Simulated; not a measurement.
# Structural relaxation of zinc-blende AlAs, an end member of the AlAs–AlP series (64 atoms), part 2 of 2

Aim: bring zinc-blende AlAs, an end member of the AlAs–AlP series (64 atoms) to a nearby minimum of the energy and see what moves.

Kohn-Sham DFT, PBE, PAW (set soft_2), plane waves.

The cell: 32 Al and 32 As. The Brillouin zone is sampled at Γ only, in a cell whose shortest periodic width is 11 Å.

So far. Step 3 (Relaxation): The relaxation changed the energy by -89.6 meV/atom, and atoms moved by 0.13 Å r.m.s., 0.27 Å at most.

**5. Single point at the relaxed geometry**

The electronic structure is read at the final geometry, in a run of its own.

File input.yaml:

```yaml
crystal:
  lattice:
    - [11.322, 0.0, 0.0]
    - [0.0, 11.322, 0.0]
    - [0.0, 0.0, 11.322]
  atoms:
    - { symbol: Al, position: [0.00016, 0.00043, 0.99995] }
    - { symbol: As, position: [0.12513, 0.12577, 0.1246] }
    - { symbol: Al, position: [0.00025, 0.25055, 0.2499] }
    - { symbol: As, position: [0.12512, 0.37563, 0.37496] }
    [... 54 atom lines left out ...]
    - { symbol: Al, position: [0.50026, 0.75049, 0.74977] }
    - { symbol: As, position: [0.62486, 0.87591, 0.87477] }
    - { symbol: Al, position: [0.75042, 0.50072, 0.75026] }
    - { symbol: As, position: [0.87527, 0.62615, 0.87495] }
    - { symbol: Al, position: [0.75025, 0.7508, 0.50008] }
    - { symbol: As, position: [0.87528, 0.87577, 0.62496] }
kpoints:
  mp_grid: { grid: [1, 1, 1] }
hamiltonian:
  xc: pbe
scf:
  occupations: { method: fermi_dirac, width: 0.05 }
output:
  forces: true
  stress: true
  populations: intrinsic
  dos:
    method: { smearing: { sigma: 0.08 } }
    de: 0.1
    projected: { site_lists: { Al: [Al], As: [As] } }
  eigenvalues: true
  write_density: true
  write_potential: true
  volumetric_format: npy
  elf: true
```

Command:

```console
$ dft run input.yaml --threads 4 --pin off --max-ram 8192MiB --backend cpu --events-out ev --progress --plain --runs-dir out
```

Numbers of over 12 decimals in the logs are rounded to 6 here.

Output:

```text
[...]
Crystal: 64 atoms, lattice volume = 1451.341 Å³
Basis set: ecut = 420 eV, 28353 PW (Γ), exchange–correlation on 160×160×160 points (8 copies of the dense FFT grid, shifted against one another)
Bands: 352, of which v1, the nominal top of the filled ones, is band 288 counted from 1 (287 counted from 0)
Symmetry: 1 space group operations
[...]
k-points: 1
[...]
SCF iter   1: F=—  HF=-172623.283713 eV  |F-HF|=—  |Δ(HF+E_count)|=         —  Δρ=6.27e-4  dr2=3.26e-3  ethr=1.77e-3  ⟨swp⟩=5.0  Hψ=1250  notcnv=0  defer=32
[...]
SCF iter   6: F=-172623.281060 eV  HF=-172623.281060 eV  |F-HF|=7.65e-9  |Δ(HF+E_count)|=   1.76e-6  Δρ=2.12e-6  dr2=5.94e-8  ethr=1.74e-11  ⟨swp⟩=18.0  Hψ=2597  notcnv=0
SCF 1 converged in 6 iterations: F = -172623.281060 eV  dr2 = 5.94e-8
[...]
SCF converged after 6 iterations
Free energy (F): -172623.281060 eV
[...]
Internal energy: -172623.281053 eV  (E = F + TS)
E sigma→0 (E₀):  -172623.281056 eV
Entropy (-TS):   -0.000006 eV (-0.000 meV/atom)
Fermi energy:    7.116093 eV
[...]
--- Forces (eV/Å), atoms counted from 1 ---
  atom   1  Al    -0.00187775     0.00441204    -0.00239922
  atom   2  As     0.00000480    -0.00148329     0.00706803
  atom   3  Al    -0.00168158     0.00481015    -0.00200346
  atom   4  As     0.00074901     0.00300998     0.00019856
  atom   5  Al     0.01458746     0.00554276    -0.00873675
  atom   6  As     0.00400704    -0.00521000    -0.00010614
  atom   7  Al     0.00273002    -0.01071912     0.00371727
  atom   8  As    -0.00242055     0.00164967    -0.00661644
  atom   9  Al    -0.00119921    -0.00410705    -0.00139489
  atom  10  As    -0.00128517     0.00008773    -0.00440347
  atom  11  Al    -0.00229268     0.00123764    -0.00176298
  atom  12  As    -0.00347113    -0.00015109    -0.00332395
  atom  13  Al    -0.00388618    -0.00119027     0.00583042
  atom  14  As     0.00383382    -0.00315639     0.00138641
[...]
atom  63  Al    -0.00223153    -0.00408957    -0.00747597
  atom  64  As     0.00388042     0.00393202     0.00697938
  max |Σ_I F_I| component: 9.39e-6 eV/Å
--- Stress (GPa, compression-positive) ---
        2.834080       0.001104      -0.001315
        0.001104       2.834056       0.001591
       -0.001315       0.001591       2.834062
  P = ⅓ Tr σ = 2.8341 GPa (28.341 kbar)
--- Band table (eV) ---
[...]
--- intrinsic populations: 64 sites ---
  site symbol       q [e]
     0     Al      2.6036
     1     As     15.3964
     2     Al      2.6037
[...]
63     As     15.3964
  spilling = 0.000000 (of n_electrons = 576.000000)
```

Elapsed: 14 s, on 4 threads of Intel Xeon Platinum 8259CL at 2.50GHz (Skylake/Cascade Lake), shared host; peak memory 1.8 GiB; 52 s of CPU time.

Numbers from this run:

| Property | Result |
| --- | --- |
| free energy | -172623.2811 eV |
| free energy per atom | -2697.2388 eV/atom |
| SCF cycles | 6 |
| pressure | 2.834 GPa |
| r.m.s. force component | 0.00391 eV/Å |
| longest force | 0.01788 eV/Å |
| Fermi energy | 7.116 eV |
| gap (highest filled to lowest empty level) | 1.417 eV |

Intrinsic-atomic-orbital charges by element:

| element | coordination | atoms | mean charge (e) | spread | least | most |
| --- | --- | --- | --- | --- | --- | --- |
| Al | all | 32 | 0.396 | 1.0e-4 | 0.396 | 0.397 |
| As | all | 32 | -0.396 | 0 | -0.397 | -0.396 |

Density of states as counts of states in windows of 1 eV (from the Fermi level), total and the larger projections:

| from (eV) | to (eV) | total | As p | Al p | Al s | As s |
| --- | --- | --- | --- | --- | --- | --- |
| -14 | -13 | 0.0 | 0.0 | 0.0 | 0.0 | 0.0 |
| -13 | -12 | 2.0 | 0.0 | 0.0 | 0.8 | 1.2 |
| -12 | -11 | 44.0 | 1.0 | 9.5 | 5.7 | 27.6 |
| -11 | -10 | 18.0 | 0.0 | 4.6 | 0.0 | 13.3 |
| -10 | -7 | 0.0 | 0.0 | 0.0 | 0.0 | 0.0 |
| -7 | -6 | 14.0 | 7.9 | 1.6 | 4.4 | 0.0 |
| -6 | -5 | 36.0 | 19.1 | 2.8 | 11.9 | 1.9 |
| -5 | -4 | 2.9 | 1.8 | 0.2 | 0.5 | 0.3 |
| -4 | -3 | 57.8 | 35.0 | 16.5 | 4.1 | 1.8 |
| -3 | -2 | 33.3 | 23.3 | 9.8 | 0.0 | 0.0 |
| -2 | -1 | 42.1 | 32.2 | 9.4 | 0.0 | 0.0 |
| -1 | 0 | 6.0 | 5.4 | 0.5 | 0.0 | 0.0 |
| 0 | 1 | 6.0 | 0.0 | 4.0 | 0.0 | 1.3 |
| 1 | 2 | 28.0 | 2.8 | 9.5 | 9.6 | 3.6 |
| 2 | 3 | 27.7 | 4.8 | 11.0 | 5.4 | 2.3 |
| 3 | 4 | 40.5 | 8.7 | 19.9 | 1.9 | 0.9 |

The curve was stored every 0.100 eV, coarse against its broadening of 0.08 eV, so these counts are rough.

The stored curve holds about 256 of the 576 electrons; the rest, give or take the few that broadening carries across the Fermi level, lie in deeper levels below its range.

The levels nearest the highest filled one (over half full), pooled over k-points and spins:

| level less the highest filled one (eV) | occupation |
| --- | --- |
| -0.826 | 2 |
| -0.826 | 2 |
| -0.826 | 2 |
| -4.0e-4 | 2 |
| -4.0e-4 | 2 |
| 0 | 2 |
| 1.42 | 0 |
| 1.42 | 0 |
| 1.42 | 0 |
| 2.04 | 0 |
| 2.13 | 0 |
| 2.13 | 0 |

ELF in the ac plane at fractional y = 0.000, with atoms of Al within 0.2 Å of it. It is the smooth field of the valence electrons, not physical close to the nuclei.

Values, 13 rows by 16 columns, each cell a mean:
```
0.24 0.56 0.32 0.08 0.05 0.22 0.53 0.33 0.23 0.57 0.32 0.08 0.05 0.22 0.53 0.34
0.34 0.57 0.59 0.40 0.32 0.55 0.58 0.39 0.34 0.57 0.59 0.40 0.32 0.55 0.58 0.40
0.05 0.23 0.55 0.36 0.24 0.56 0.32 0.08 0.05 0.24 0.55 0.36 0.24 0.56 0.31 0.08
0.03 0.16 0.45 0.23 0.16 0.47 0.25 0.05 0.03 0.16 0.44 0.22 0.16 0.47 0.24 0.05
0.23 0.47 0.61 0.48 0.40 0.63 0.54 0.30 0.22 0.47 0.61 0.48 0.40 0.63 0.54 0.30
0.33 0.63 0.39 0.13 0.09 0.32 0.61 0.46 0.33 0.63 0.39 0.13 0.09 0.31 0.61 0.46
0.12 0.40 0.20 0.03 0.02 0.13 0.40 0.15 0.11 0.40 0.20 0.03 0.02 0.12 0.40 0.15
0.41 0.66 0.47 0.21 0.15 0.38 0.62 0.49 0.40 0.66 0.47 0.20 0.15 0.38 0.62 0.50
0.16 0.40 0.64 0.51 0.40 0.64 0.46 0.20 0.16 0.41 0.63 0.51 0.40 0.65 0.46 0.20
0.02 0.13 0.41 0.16 0.11 0.40 0.20 0.03 0.02 0.13 0.40 0.16 0.12 0.39 0.20 0.03
0.09 0.29 0.59 0.44 0.33 0.64 0.40 0.13 0.09 0.30 0.59 0.44 0.33 0.64 0.40 0.13
0.39 0.61 0.53 0.30 0.24 0.49 0.62 0.49 0.39 0.61 0.53 0.30 0.24 0.49 0.62 0.48
0.17 0.46 0.24 0.05 0.03 0.17 0.46 0.24 0.16 0.47 0.25 0.05 0.03 0.17 0.46 0.24
```
Columns run along a (11.3 Å), rows up along c (11.3 Å). Atoms in or near the plane, at fractional coordinates: Al at (0.00, 0.00), Al at (0.25, 0.25), Al at (0.00, 0.50), Al at (0.25, 0.75), Al at (0.50, 0.00), Al at (0.75, 0.25), Al at (0.50, 0.50), Al at (0.75, 0.75).

Electrostatic potential energy in the ac plane at fractional y = 0.000, with atoms of Al within 0.2 Å of it. With pseudopotentials it is smooth inside the atoms' cores, unlike the true potential.

Ten even steps from '0' (-11 eV) to '9' (11 eV), each cell a mean:
```
30168999999985023016899999998402
12588999999987421268899999998742
77888999999988877788899999998887
99998875567889999999887556788999
99998620004789999999862000479999
99998403511689999999840451168999
99998402301689999999850230168999
99998741125889999999874112589999
89998887788889988999888778888998
56789999999988755678899999998875
00478999999986200047899999998620
51168999999984035116899999998403
30168999999985023016899999998402
12688999999987421268899999998742
78888999899988877788899989998887
99998876567899999999887556789999
99998620004789999999862000378999
99998403511689999999840351068999
99998402302689999999850230168999
99998742126889999999874112689999
99998887778889999999888777888999
56788999999988755678899999998875
00478999999986200047899999998620
51168999999984035116899999998403
```
Columns run along a (11.3 Å; values clipped at the 3rd and 97th percentile), rows up along c (11.3 Å). Atoms in or near the plane, at fractional coordinates: Al at (0.00, 0.00), Al at (0.25, 0.25), Al at (0.00, 0.50), Al at (0.25, 0.75), Al at (0.50, 0.00), Al at (0.75, 0.25), Al at (0.50, 0.50), Al at (0.75, 0.75).

Mean intrinsic-atomic-orbital charges: Al +0.40, As -0.40 e. Charges this small depend on the projection, at times even in sign.

A closer look about As4, picked at random: 17 atoms, nearest first, numbered in the order of the input, with positions taken from that point.

| atom | x | y | z | distance (Å) | bonds | intrinsic-atomic-orbital charge (e) |
| --- | --- | --- | --- | --- | --- | --- |
| As4 | 0.00 | 0.00 | 0.00 | 0.00 | 4 | -0.40 |
| Al15 | 1.42 | -1.41 | 1.42 | 2.45 | 4 | 0.40 |
| Al3 | -1.41 | -1.42 | -1.42 | 2.45 | 4 | 0.40 |
| Al25 | -1.42 | 1.41 | 1.41 | 2.45 | 4 | 0.40 |
| Al21 | 1.42 | 1.41 | -1.41 | 2.45 | 4 | 0.40 |
| As6 | 2.83 | -2.83 | 0.00 | 4.00 | 4 | -0.40 |
| As26 | 0.00 | 2.83 | 2.83 | 4.00 | 4 | -0.40 |
| As40 | -2.83 | 0.00 | -2.83 | 4.00 | 4 | -0.40 |
| As38 | -2.83 | -2.83 | 0.00 | 4.00 | 4 | -0.40 |
| As10 | 0.00 | -2.83 | 2.83 | 4.00 | 4 | -0.40 |
| As18 | 0.00 | 2.83 | -2.83 | 4.00 | 4 | -0.40 |
| As8 | 2.83 | 0.00 | -2.83 | 4.00 | 4 | -0.40 |
| As48 | -2.83 | 0.00 | 2.83 | 4.00 | 4 | -0.40 |
| As22 | 2.83 | 2.83 | 0.00 | 4.00 | 4 | -0.40 |
| As54 | -2.83 | 2.83 | 0.00 | 4.00 | 4 | -0.40 |
| As2 | 0.00 | -2.83 | -2.83 | 4.00 | 4 | -0.40 |
| As16 | 2.83 | 0.00 | 2.83 | 4.01 | 4 | -0.40 |

The column of bonds counts only the pairs Al-As within 2.88 Å; other neighbours, such as metal atoms beside each other in a compound, aren't counted, and periodic images can show an atom twice.

**6. Another setting: basis.ecutwfc = "400 eV" and scf.initial_density.chi_scale = 0.1**

Changed here: basis.ecutwfc = "400 eV" and scf.initial_density.chi_scale = 0.1.

File input.yaml:

```yaml
crystal:
  lattice:
    - [11.322, 0.0, 0.0]
    - [0.0, 11.322, 0.0]
    - [0.0, 0.0, 11.322]
  atoms:
    [... the 64 atom lines of step 2 ...]
kpoints:
  mp_grid: { grid: [1, 1, 1] }
hamiltonian:
  xc: pbe
scf:
  occupations: { method: fermi_dirac, width: 0.05 }
  initial_density: { chi_scale: 0.1 }
output:
  forces: true
  stress: true
  populations: true
  dos:
    method: { smearing: { sigma: 0.08 } }
    de: 0.1
    projected: { site_lists: { Al: [Al], As: [As] } }
  eigenvalues: true
basis:
  ecutwfc: "400 eV"
```

Output:

```text
Warning: basis.ecutwfc = 400 eV is below the records' recommended 420 eV, and the density's cutoff is lower with it unless basis.ecutrho_ratio is high enough to keep the records' density cutoff: compare with a run at a higher cutoff
[...]
Crystal: 64 atoms, lattice volume = 1451.341 Å³
Basis set: ecut = 400 eV, 26193 PW (Γ), exchange–correlation on 150×150×150 points (8 copies of the dense FFT grid, shifted against one another)
Bands: 352, of which v1, the nominal top of the filled ones, is band 288 counted from 1 (287 counted from 0)
Symmetry: 1 space group operations
[...]
k-points: 1
[...]
SCF iter   1: F=—  HF=-172622.637286 eV  |F-HF|=—  |Δ(HF+E_count)|=         —  Δρ=3.83e-2  dr2=2.54e1  ethr=3.10e-3  ⟨swp⟩=6.0  Hψ=1331  notcnv=0  defer=16
[...]
SCF iter   9: F=—  HF=-172617.512597 eV  |F-HF|=—  |Δ(HF+E_count)|=   5.05e-7  Δρ=4.40e-6  dr2=3.77e-7  ethr=5.47e-10  ⟨swp⟩=2.0  Hψ=587  notcnv=0  defer=53
SCF iter  10: F=-172617.512597 eV  HF=-172617.512597 eV  |F-HF|=5.85e-8  |Δ(HF+E_count)|=   6.22e-7  Δρ=1.32e-6  dr2=4.97e-8  ethr=1.74e-11  ⟨swp⟩=15.0  Hψ=1795  notcnv=0
SCF 1 converged in 10 iterations: F = -172617.512597 eV  dr2 = 4.97e-8
[...]
SCF converged after 10 iterations
Free energy (F): -172617.512597 eV
[...]
Internal energy: -172617.512533 eV  (E = F + TS)
E sigma→0 (E₀):  -172617.512565 eV
Entropy (-TS):   -0.000064 eV (-0.001 meV/atom)
Fermi energy:    7.146478 eV
[...]
Σ components = -172617.512597   (vs F -172617.512597, Δ=0.00e0)
--- Forces (eV/Å), atoms counted from 1 ---
  atom   1  Al    -1.27527208     0.41255184    -0.12106224
  atom   2  As    -0.23302277     1.91164444    -0.88378288
  atom   3  Al     1.12995085    -0.81142121     0.46557433
  atom   4  As    -0.83719332     0.74661227    -0.05067668
[...]
atom  64  As     1.61342189     1.77263764     1.23985511
  max |Σ_I F_I| component: 2.28e-5 eV/Å
--- Stress (GPa, compression-positive) ---
        3.751092       0.164891      -0.139604
        0.164885       3.756753       0.893876
       -0.139597       0.893872       3.967644
  P = ⅓ Tr σ = 3.8252 GPa (38.252 kbar)
--- Band table (eV) ---
[...]
--- Löwdin populations: 64 sites ---
  site symbol       q [e]
     0     Al      2.5803
     1     As     15.3802
     2     Al      2.5650
[...]
63     As     15.3875
  spilling = 0.002966 (of n_electrons = 576.000000)
```

Wall time 15 s (4 threads); peak memory 1.6 GiB.

The program notes that the cutoff lies under the one recommended for these potentials.

Geometry and reference: those of the single point at the start.

Forces differ from those of the single point at the start by 0.14 meV/Å r.m.s., 0.014 % of their size; the energy by +0.53 meV/atom. It took 0.75 times the reference's time, which goes against the count of work (plane waves, k-points, bands and cycles) (shared host, so rough).

**7. Summary of results**

| Item | Value |
| --- | --- |
| energy change in the relaxation | -89.6 meV/atom |
| r.m.s. displacement | 0.131 Å |
| largest displacement | 0.271 Å |
| free energy per atom | -2697.2388 eV/atom |
| density | 3.731 g/cm³ |
| pressure | 2.834 GPa |
| r.m.s. force component | 0.00391 eV/Å |
| gap (highest filled to lowest empty level) | 1.417 eV |
| wall time of the 4 DFT runs | 78 s |

What this shows: Relaxation lowers the energy by 89.6 meV/atom and moves atoms by 0.13 Å r.m.s.; the r.m.s. force component goes from 1.0 to 0.0039 eV/Å, the pressure goes from 3.8 to 2.8 GPa, and the gap from 1.07 to 1.42 eV. By the final cutoffs no bond was broken or made. The r.m.s. move is of the size of the random displacements put into the start (0.121 Å r.m.s. in three dimensions). From the first step to the last the energy fell by 5.734 eV, and the largest move was 0.27 Å (Al7). The Al-As bonds go from 2.457 Å (spread 0.106) to 2.451 Å (spread 0.000). With the cutoffs above, all Al atoms have 4 and all As atoms have 4 bonded neighbours. Filled and empty levels are parted by 1.42 eV at Γ alone; the mesh holds the band edges only if they fold onto it, so the gap at this level can be narrower or closed, while semilocal functionals tend to narrow gaps against experiment.

What to keep in mind: The pressure of 2.8 GPa says that the cell would expand at this level of theory.

[Logs are printed without paths, hosts, clocks, repeated set-up lines and the standing remarks that a program may print on its own settings, such as how far it seeks lower states.]

[Hosts, paths, dates, database ids (printed as entryN), source tags and the programs' standing remarks are cut or masked in the printed files.]
